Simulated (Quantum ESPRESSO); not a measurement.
# Al2O3(0001), one Al layer on each face: a series in the number of units, part 10 of 13

Aim: how the results for Al2O3(0001), one Al layer on each face change with the number of units.

Quantum ESPRESSO 7.5; plane-wave DFT, PBE, GBRV ultrasoft pseudopotentials.

So far. Step 13 (Relaxation with pw.x, 3 units): The relaxation lowers the energy by 340 meV an atom. Step 17 (Relaxing the ions, 4 units): The relaxation lowers the energy by 244 meV an atom.

**21. Relaxation with pw.x, 5 units**

System of this step: Al2O3(0001), one Al layer on each face, 5 units. The cell holds 25 atoms: 10 Al and 15 O. Its edges and angles: a = 4.815 Å, b = 4.815 Å, c = 26.482 Å, α = 90.0°, β = 90.0°, γ = 120.0°. It derives from Al2O3. Vacuum lies along c.

Contents of m3.relax.in:

```
&control
  prefix = 'm3.relax'
  outdir = './out'
  pseudo_dir = './pseudo'
  nstep = 90
  forc_conv_thr = 6e-05
  calculation = 'relax'
  etot_conv_thr = 1e-07
/
&system
  ibrav = 0
  nat = 25
  ntyp = 2
  ecutwfc = 40
  ecutrho = 200
  occupations = 'fixed'
/
&electrons
  conv_thr = 1e-10
  mixing_beta = 0.4
  electron_maxstep = 120
/
&ions
/
ATOMIC_SPECIES
  Al  26.9815  al_pbe_v1.uspp.F.UPF
  O   15.9990  o_pbe_v1.2.uspp.F.UPF
CELL_PARAMETERS angstrom
  4.81477010500000 0.00000000000000 0.00000000000000
  -2.40738505250000 4.16971322504447 0.00000000000000
  0.00000000000000 0.00000000000000 26.48155708475239
ATOMIC_POSITIONS crystal
  Al  0.333333333300 0.666666666700 0.302531584297
  O   0.360666666700 0.333333333300 0.334616067251
  O   0.666666666700 0.027333333300 0.334616067251
  O   0.972666666700 0.639333333300 0.334616067251
  Al  0.000000000000 0.000000000000 0.366700550204
  Al  0.666666666700 0.333333333300 0.385223550672
  O   0.306000000000 0.000000000000 0.417308033625
  O   0.000000000000 0.306000000000 0.417308033625
  O   0.694000000000 0.694000000000 0.417308033625
  Al  0.333333333300 0.666666666700 0.449392516579
  Al  0.000000000000 0.000000000000 0.467915517047
  O   0.027333333300 0.666666666700 0.500000000000
  O   0.333333333300 0.360666666700 0.500000000000
  O   0.639333333300 0.972666666700 0.500000000000
  Al  0.666666666700 0.333333333300 0.532084482953
  Al  0.333333333300 0.666666666700 0.550607483421
  O   0.972666666700 0.333333333300 0.582691966375
  O   0.666666666700 0.639333333300 0.582691966375
  O   0.360666666700 0.027333333300 0.582691966375
  Al  0.000000000000 0.000000000000 0.614776449328
  Al  0.666666666700 0.333333333300 0.633299449796
  O   0.694000000000 0.000000000000 0.665383932749
  O   0.000000000000 0.694000000000 0.665383932749
  O   0.306000000000 0.306000000000 0.665383932749
  Al  0.333333333300 0.666666666700 0.697468415703
K_POINTS automatic
  6 6 1 0 0 0
```

On the command line:

```bash
$ OMP_NUM_THREADS=1 mpirun -n 8 pw.x -nk 2 -in m3.relax.in > m3.relax.out
```

What it wrote:

```text
[banner, memory and clock lines left out]
Program PWSCF v.7.5 starts
[...]
Message from routine setup:
[...]
number of electrons       =       120.00
     number of Kohn-Sham states=           60
     kinetic-energy cutoff     =      40.0000  Ry
     charge density cutoff     =     200.0000  Ry
[...]
number of k points=     7
[...]
Dense  grid:   171507 G-vectors     FFT dimensions: (  45,  45, 225)
[...]
negative rho (up, down):  4.355E-04 0.000E+00
     Starting wfcs are  100 randomized atomic wfcs
[...]
negative rho (up, down):  4.778E-04 0.000E+00
[...]
estimated scf accuracy    <       7.19554942 Ry
[...]
negative rho (up, down):  6.213E-04 0.000E+00
[...]
estimated scf accuracy    <       0.31394263 Ry
[...]
negative rho (up, down):  7.066E-04 0.000E+00
[...]
estimated scf accuracy    <       0.39990941 Ry
[...]
negative rho (up, down):  7.364E-04 0.000E+00
[...]
estimated scf accuracy    <       0.10690944 Ry
[...]
negative rho (up, down):  8.153E-04 0.000E+00
[...]
estimated scf accuracy    <       0.13918045 Ry
[...]
negative rho (up, down):  8.552E-04 0.000E+00
[...]
estimated scf accuracy    <       0.01047934 Ry
[...]
negative rho (up, down):  8.947E-04 0.000E+00
[...]
estimated scf accuracy    <       0.00100725 Ry
[...]
negative rho (up, down):  9.272E-04 0.000E+00
[...]
estimated scf accuracy    <       0.00003213 Ry
[...]
negative rho (up, down):  9.357E-04 0.000E+00
[...]
estimated scf accuracy    <       0.00000932 Ry
[...]
negative rho (up, down):  9.420E-04 0.000E+00
[...]
estimated scf accuracy    <       0.00000121 Ry
[...]
negative rho (up, down):  9.457E-04 0.000E+00
[...]
estimated scf accuracy    <       0.00000077 Ry
[...]
negative rho (up, down):  9.473E-04 0.000E+00
[...]
estimated scf accuracy    <       0.00000004 Ry
[...]
negative rho (up, down):  9.482E-04 0.000E+00
[...]
estimated scf accuracy    <       0.00000002 Ry
[...]
negative rho (up, down):  9.487E-04 0.000E+00
[...]
estimated scf accuracy    <          5.1E-09 Ry
[...]
negative rho (up, down):  9.490E-04 0.000E+00
[...]
estimated scf accuracy    <          1.9E-09 Ry
[...]
negative rho (up, down):  9.492E-04 0.000E+00
[...]
estimated scf accuracy    <          1.9E-10 Ry
[...]
negative rho (up, down):  9.494E-04 0.000E+00
[...]
highest occupied level (ev):     1.3442
!    total energy              =    -554.20374477 Ry
     estimated scf accuracy    <          4.6E-11 Ry
[...]
one-electron contribution =   -7402.22249895 Ry
     hartree contribution      =    3759.33910476 Ry
     xc contribution           =    -154.79646680 Ry
     ewald contribution        =    3243.47611622 Ry
     convergence has been achieved in  17 iterations
     negative rho (up, down):  9.494E-04 0.000E+00
[...]
Total force =     0.447050     Total SCF correction =     0.000024
[...]
negative rho (up, down):  2.508E-03 0.000E+00
[...]
negative rho (up, down):  1.516E-03 0.000E+00
[...]
estimated scf accuracy    <       0.02216235 Ry
[...]
negative rho (up, down):  1.142E-03 0.000E+00
[...]
estimated scf accuracy    <       0.00231888 Ry
[...]
negative rho (up, down):  1.034E-03 0.000E+00
[...]
estimated scf accuracy    <       0.00037171 Ry
[...]
negative rho (up, down):  1.002E-03 0.000E+00
[...]
estimated scf accuracy    <       0.00005280 Ry
[...]
negative rho (up, down):  9.945E-04 0.000E+00
[...]
estimated scf accuracy    <       0.00000782 Ry
[...]
negative rho (up, down):  9.918E-04 0.000E+00
[...]
estimated scf accuracy    <       0.00000145 Ry
[...]
negative rho (up, down):  9.922E-04 0.000E+00
[...]
estimated scf accuracy    <       0.00000016 Ry
[...]
negative rho (up, down):  9.927E-04 0.000E+00
[...]
estimated scf accuracy    <       0.00000006 Ry
[...]
negative rho (up, down):  9.933E-04 0.000E+00
[...]
estimated scf accuracy    <          8.8E-09 Ry
[...]
negative rho (up, down):  9.936E-04 0.000E+00
[...]
estimated scf accuracy    <          5.5E-09 Ry
[...]
negative rho (up, down):  9.938E-04 0.000E+00
[...]
estimated scf accuracy    <          1.3E-09 Ry
[...]
negative rho (up, down):  9.939E-04 0.000E+00
[...]
estimated scf accuracy    <          1.7E-10 Ry
[...]
negative rho (up, down):  9.941E-04 0.000E+00
[...]
highest occupied level (ev):     0.8881
!    total energy              =    -554.36864947 Ry
     estimated scf accuracy    <          2.7E-12 Ry
[...]
one-electron contribution =   -7390.86540606 Ry
     hartree contribution      =    3753.27098397 Ry
     xc contribution           =    -155.06794902 Ry
     ewald contribution        =    3238.29372163 Ry
     convergence has been achieved in  13 iterations
     negative rho (up, down):  9.941E-04 0.000E+00
[...]
Total force =     0.290859     Total SCF correction =     0.000003
[...]
negative rho (up, down):  3.785E-03 0.000E+00
[...]
negative rho (up, down):  2.087E-03 0.000E+00
[...]
estimated scf accuracy    <       0.01777607 Ry
[...]
negative rho (up, down):  1.435E-03 0.000E+00
[...]
estimated scf accuracy    <       0.00220169 Ry
[...]
negative rho (up, down):  1.144E-03 0.000E+00
[...]
estimated scf accuracy    <       0.00049215 Ry
[...]
negative rho (up, down):  1.116E-03 0.000E+00
[...]
estimated scf accuracy    <       0.00006952 Ry
[...]
negative rho (up, down):  1.106E-03 0.000E+00
[...]
estimated scf accuracy    <       0.00000963 Ry
[...]
negative rho (up, down):  1.104E-03 0.000E+00
[...]
estimated scf accuracy    <       0.00000099 Ry
[...]
negative rho (up, down):  1.104E-03 0.000E+00
[...]
estimated scf accuracy    <       0.00000029 Ry
[...]
negative rho (up, down):  1.105E-03 0.000E+00
[...]
estimated scf accuracy    <       0.00000006 Ry
[...]
negative rho (up, down):  1.106E-03 0.000E+00
[...]
estimated scf accuracy    <          3.5E-09 Ry
[...]
negative rho (up, down):  1.106E-03 0.000E+00
[...]
estimated scf accuracy    <          7.1E-10 Ry
[...]
negative rho (up, down):  1.106E-03 0.000E+00
[...]
highest occupied level (ev):     0.3631
!    total energy              =    -554.46445206 Ry
     estimated scf accuracy    <          9.2E-11 Ry
[...]
one-electron contribution =   -7379.71801639 Ry
     hartree contribution      =    3746.29480062 Ry
[...]
negative rho (up, down):  1.182E-03 0.000E+00
[...]
Total force =     0.130571     Total SCF correction =     0.000019
[...]
negative rho (up, down):  1.433E-02 0.000E+00
[...]
negative rho (up, down):  4.066E-03 0.000E+00
[...]
estimated scf accuracy    <       0.01793842 Ry
[...]
negative rho (up, down):  1.754E-03 0.000E+00
[...]
estimated scf accuracy    <       0.00266389 Ry
[...]
negative rho (up, down):  1.314E-03 0.000E+00
[...]
estimated scf accuracy    <       0.00042117 Ry
[...]
negative rho (up, down):  1.218E-03 0.000E+00
[...]
estimated scf accuracy    <       0.00008110 Ry
[...]
negative rho (up, down):  1.204E-03 0.000E+00
[...]
estimated scf accuracy    <       0.00000859 Ry
[...]
negative rho (up, down):  1.200E-03 0.000E+00
[...]
estimated scf accuracy    <       0.00000207 Ry
[...]
negative rho (up, down):  1.199E-03 0.000E+00
[...]
estimated scf accuracy    <       0.00000019 Ry
[...]
negative rho (up, down):  1.200E-03 0.000E+00
[...]
estimated scf accuracy    <       0.00000024 Ry
[...]
negative rho (up, down):  1.200E-03 0.000E+00
[...]
estimated scf accuracy    <          3.3E-09 Ry
[...]
negative rho (up, down):  1.200E-03 0.000E+00
[...]
estimated scf accuracy    <          5.1E-09 Ry
[...]
negative rho (up, down):  1.201E-03 0.000E+00
[...]
estimated scf accuracy    <          1.3E-10 Ry
[...]
negative rho (up, down):  1.201E-03 0.000E+00
[...]
highest occupied level (ev):    -0.5513
!    total energy              =    -554.54883731 Ry
     estimated scf accuracy    <          1.5E-11 Ry
[...]
one-electron contribution =   -7378.74665879 Ry
     hartree contribution      =    3742.05416822 Ry
     xc contribution           =    -155.56864274 Ry
     ewald contribution        =    3237.71229599 Ry
     convergence has been achieved in  12 iterations
     negative rho (up, down):  1.201E-03 0.000E+00
[...]
Total force =     0.071617     Total SCF correction =     0.000012
[...]
negative rho (up, down):  2.132E-03 0.000E+00
[...]
negative rho (up, down):  1.519E-03 0.000E+00
[...]
estimated scf accuracy    <       0.00292117 Ry
[...]
negative rho (up, down):  1.306E-03 0.000E+00
[...]
estimated scf accuracy    <       0.00048466 Ry
[...]
negative rho (up, down):  1.255E-03 0.000E+00
[...]
estimated scf accuracy    <       0.00007494 Ry
[...]
negative rho (up, down):  1.231E-03 0.000E+00
[...]
estimated scf accuracy    <       0.00001289 Ry
[...]
negative rho (up, down):  1.226E-03 0.000E+00
[...]
estimated scf accuracy    <       0.00000153 Ry
[...]
negative rho (up, down):  1.226E-03 0.000E+00
[...]
estimated scf accuracy    <       0.00000025 Ry
[...]
negative rho (up, down):  1.226E-03 0.000E+00
[...]
estimated scf accuracy    <       0.00000002 Ry
[...]
negative rho (up, down):  1.226E-03 0.000E+00
[...]
estimated scf accuracy    <       0.00000002 Ry
[...]
negative rho (up, down):  1.226E-03 0.000E+00
[...]
estimated scf accuracy    <          5.4E-09 Ry
[...]
negative rho (up, down):  1.227E-03 0.000E+00
[...]
highest occupied level (ev):    -0.7421
!    total energy              =    -554.55475456 Ry
     estimated scf accuracy    <          4.0E-11 Ry
[...]
one-electron contribution =   -7386.06162953 Ry
     hartree contribution      =    3744.96774973 Ry
     xc contribution           =    -155.57790750 Ry
     ewald contribution        =    3242.11703274 Ry
     convergence has been achieved in  10 iterations
     negative rho (up, down):  1.227E-03 0.000E+00
[...]
Total force =     0.049303     Total SCF correction =     0.000014
[...]
negative rho (up, down):  1.384E-03 0.000E+00
[...]
negative rho (up, down):  1.314E-03 0.000E+00
[...]
estimated scf accuracy    <       0.00165244 Ry
[...]
negative rho (up, down):  1.274E-03 0.000E+00
[...]
estimated scf accuracy    <       0.00025143 Ry
[...]
negative rho (up, down):  1.259E-03 0.000E+00
[...]
estimated scf accuracy    <       0.00001879 Ry
[...]
negative rho (up, down):  1.253E-03 0.000E+00
[...]
estimated scf accuracy    <       0.00000259 Ry
[...]
negative rho (up, down):  1.251E-03 0.000E+00
[...]
estimated scf accuracy    <       0.00000035 Ry
[...]
negative rho (up, down):  1.250E-03 0.000E+00
[...]
estimated scf accuracy    <       0.00000004 Ry
[...]
negative rho (up, down):  1.250E-03 0.000E+00
[...]
estimated scf accuracy    <       0.00000001 Ry
[...]
negative rho (up, down):  1.251E-03 0.000E+00
[...]
estimated scf accuracy    <          8.0E-10 Ry
[...]
negative rho (up, down):  1.251E-03 0.000E+00
[...]
estimated scf accuracy    <          3.0E-10 Ry
[...]
negative rho (up, down):  1.251E-03 0.000E+00
[...]
highest occupied level (ev):    -0.7837
!    total energy              =    -554.55781353 Ry
     estimated scf accuracy    <          4.9E-11 Ry
[...]
one-electron contribution =   -7400.14061010 Ry
     hartree contribution      =    3751.82415469 Ry
     xc contribution           =    -155.60283789 Ry
     ewald contribution        =    3249.36147977 Ry
     convergence has been achieved in  10 iterations
     negative rho (up, down):  1.251E-03 0.000E+00
[...]
negative rho (up, down):  1.288E-03 0.000E+00
[...]
estimated scf accuracy    <       0.00015141 Ry
[...]
negative rho (up, down):  1.284E-03 0.000E+00
[...]
estimated scf accuracy    <       0.00003125 Ry
[...]
negative rho (up, down):  1.283E-03 0.000E+00
[...]
estimated scf accuracy    <       0.00000399 Ry
[...]
negative rho (up, down):  1.282E-03 0.000E+00
[...]
estimated scf accuracy    <       0.00000084 Ry
[...]
negative rho (up, down):  1.281E-03 0.000E+00
[...]
estimated scf accuracy    <       0.00000043 Ry
[...]
negative rho (up, down):  1.281E-03 0.000E+00
[...]
estimated scf accuracy    <       0.00000008 Ry
[...]
negative rho (up, down):  1.281E-03 0.000E+00
[...]
estimated scf accuracy    <          1.7E-09 Ry
[...]
negative rho (up, down):  1.281E-03 0.000E+00
[...]
estimated scf accuracy    <          2.3E-09 Ry
[...]
negative rho (up, down):  1.281E-03 0.000E+00
[...]
estimated scf accuracy    <          9.5E-11 Ry
[...]
negative rho (up, down):  1.281E-03 0.000E+00
[...]
estimated scf accuracy    <          5.6E-11 Ry
[...]
negative rho (up, down):  1.281E-03 0.000E+00
[...]
highest occupied level (ev):    -0.8520
!    total energy              =    -554.56154796 Ry
     estimated scf accuracy    <          7.5E-13 Ry
[...]
one-electron contribution =   -7527.10462460 Ry
     hartree contribution      =    3815.10343583 Ry
     xc contribution           =    -155.79309248 Ry
     ewald contribution        =    3313.23273329 Ry
     convergence has been achieved in  11 iterations
     negative rho (up, down):  1.281E-03 0.000E+00
[...]
Total force =     0.006128     Total SCF correction =     0.000003
[...]
negative rho (up, down):  1.269E-03 0.000E+00
[...]
negative rho (up, down):  1.274E-03 0.000E+00
[...]
estimated scf accuracy    <       0.00003115 Ry
[...]
negative rho (up, down):  1.277E-03 0.000E+00
[...]
estimated scf accuracy    <       0.00000359 Ry
[...]
negative rho (up, down):  1.279E-03 0.000E+00
[...]
estimated scf accuracy    <       0.00000042 Ry
[...]
negative rho (up, down):  1.280E-03 0.000E+00
[...]
estimated scf accuracy    <       0.00000008 Ry
[...]
negative rho (up, down):  1.281E-03 0.000E+00
[...]
estimated scf accuracy    <          7.7E-09 Ry
[...]
negative rho (up, down):  1.281E-03 0.000E+00
[...]
estimated scf accuracy    <          1.6E-09 Ry
[...]
negative rho (up, down):  1.281E-03 0.000E+00
[...]
estimated scf accuracy    <          8.7E-11 Ry
[...]
negative rho (up, down):  1.281E-03 0.000E+00
[...]
```

Wall time 23 min (8 MPI ranks of Arm Neoverse N1, shared host); peak memory 1.1 GiB.

The steps of the relaxation:

| step | energy less that of the first step (eV) | largest force (eV/Å) |
| --- | --- | --- |
| 1 | 0.0000 | 6.6457 |
| 2 | -2.2436 | 4.6669 |
| 3 | -3.5471 | 2.3236 |
| 4 | -4.3211 | 1.1703 |
| 5 | -4.6952 | 0.5769 |
| 6 | -4.7757 | 0.4120 |
| 7 | -4.8174 | 0.2583 |
| 8 | -4.8313 | 0.1714 |
| 9 | -4.8391 | 0.1779 |
| 10 | -4.8466 | 0.1555 |
| 11 | -4.8536 | 0.1370 |
| 12 | -4.8603 | 0.1284 |
| 13 | -4.8656 | 0.0849 |
| 14 | -4.8682 | 0.0427 |
| 15 | -4.8688 | 0.0291 |
| 16 | -4.8690 | 0.0232 |
| 17 | -4.8691 | 0.0171 |
| 18 | -4.8692 | 0.0126 |
| 19 | -4.8692 | 0.0050 |
| 20 | -4.8692 | 0.0018 |
| 21 | -4.8692 | 0.0012 |

The atoms that moved most (Å):

| atom | dx | dy | dz | length |
| --- | --- | --- | --- | --- |
| Al1 | 0.000 | 0.000 | 0.738 | 0.738 |
| Al25 | 0.000 | 0.000 | -0.738 | 0.738 |
| Al20 | 0.000 | 0.000 | 0.190 | 0.190 |
| Al6 | 0.000 | 0.000 | -0.190 | 0.190 |
| O23 | -0.032 | -0.073 | 0.002 | 0.080 |
| O4 | -0.032 | 0.073 | -0.002 | 0.080 |
| O2 | -0.047 | -0.064 | -0.002 | 0.080 |
| O22 | -0.047 | 0.064 | 0.002 | 0.080 |

The relaxed structure:

```cif
data_structure
_symmetry_space_group_name_H-M 'P 1'
_symmetry_Int_Tables_number 1
_cell_length_a 4.8148
_cell_length_b 4.8148
_cell_length_c 26.4816
_cell_angle_alpha 90.000
_cell_angle_beta 90.000
_cell_angle_gamma 120.000
_cell_volume 531.65
loop_
_atom_site_label
_atom_site_type_symbol
_atom_site_fract_x
_atom_site_fract_y
_atom_site_fract_z
_atom_site_occupancy
Al1 Al 0.33333 0.66667 0.33040 1
O2 O 0.34316 0.31792 0.33456 1
O3 O 0.68208 0.02524 0.33456 1
O4 O 0.97476 0.65684 0.33456 1
Al5 Al 0.00000 0.00000 0.36791 1
Al6 Al 0.66667 0.33333 0.37806 1
O7 O 0.31054 0.99902 0.41660 1
O8 O 0.00098 0.31152 0.41660 1
O9 O 0.68848 0.68946 0.41660 1
Al10 Al 0.33333 0.66667 0.44997 1
Al11 Al 0.00000 0.00000 0.46782 1
O12 O 0.02657 0.66667 0.50000 1
O13 O 0.33333 0.35990 0.50000 1
O14 O 0.64010 0.97343 0.50000 1
Al15 Al 0.66667 0.33333 0.53218 1
Al16 Al 0.33333 0.66667 0.55003 1
O17 O 0.97819 0.33432 0.58340 1
O18 O 0.66568 0.64388 0.58340 1
O19 O 0.35612 0.02181 0.58340 1
Al20 Al 0.00000 0.00000 0.62194 1
Al21 Al 0.66667 0.33333 0.63209 1
O22 O 0.69191 0.01541 0.66544 1
O23 O 0.98459 0.67650 0.66544 1
O24 O 0.32350 0.30809 0.66544 1
Al25 Al 0.33333 0.66667 0.66960 1
```

The relaxation lowers the energy by 195 meV an atom.

Numbers from this step:

| Item | Value |
| --- | --- |
| free energy | -7545.1953 eV |
| valence top, on the run's zero | -0.8247 eV |

(Continued in part 11 of 13.)

[Logs are printed without paths, hosts, clocks, repeated set-up lines and the standing remarks that a program may print on its own settings, such as how far it seeks lower states.]

[Hosts, paths, dates, database ids (printed as entryN), source tags and the programs' standing remarks are cut or masked in the printed files.]

[Maps of the electrostatic potential energy from the unnamed code leave out the sawtooth potential of an applied field or a dipole correction, so their vacuum need not be flat; planar profiles and work functions include it.]
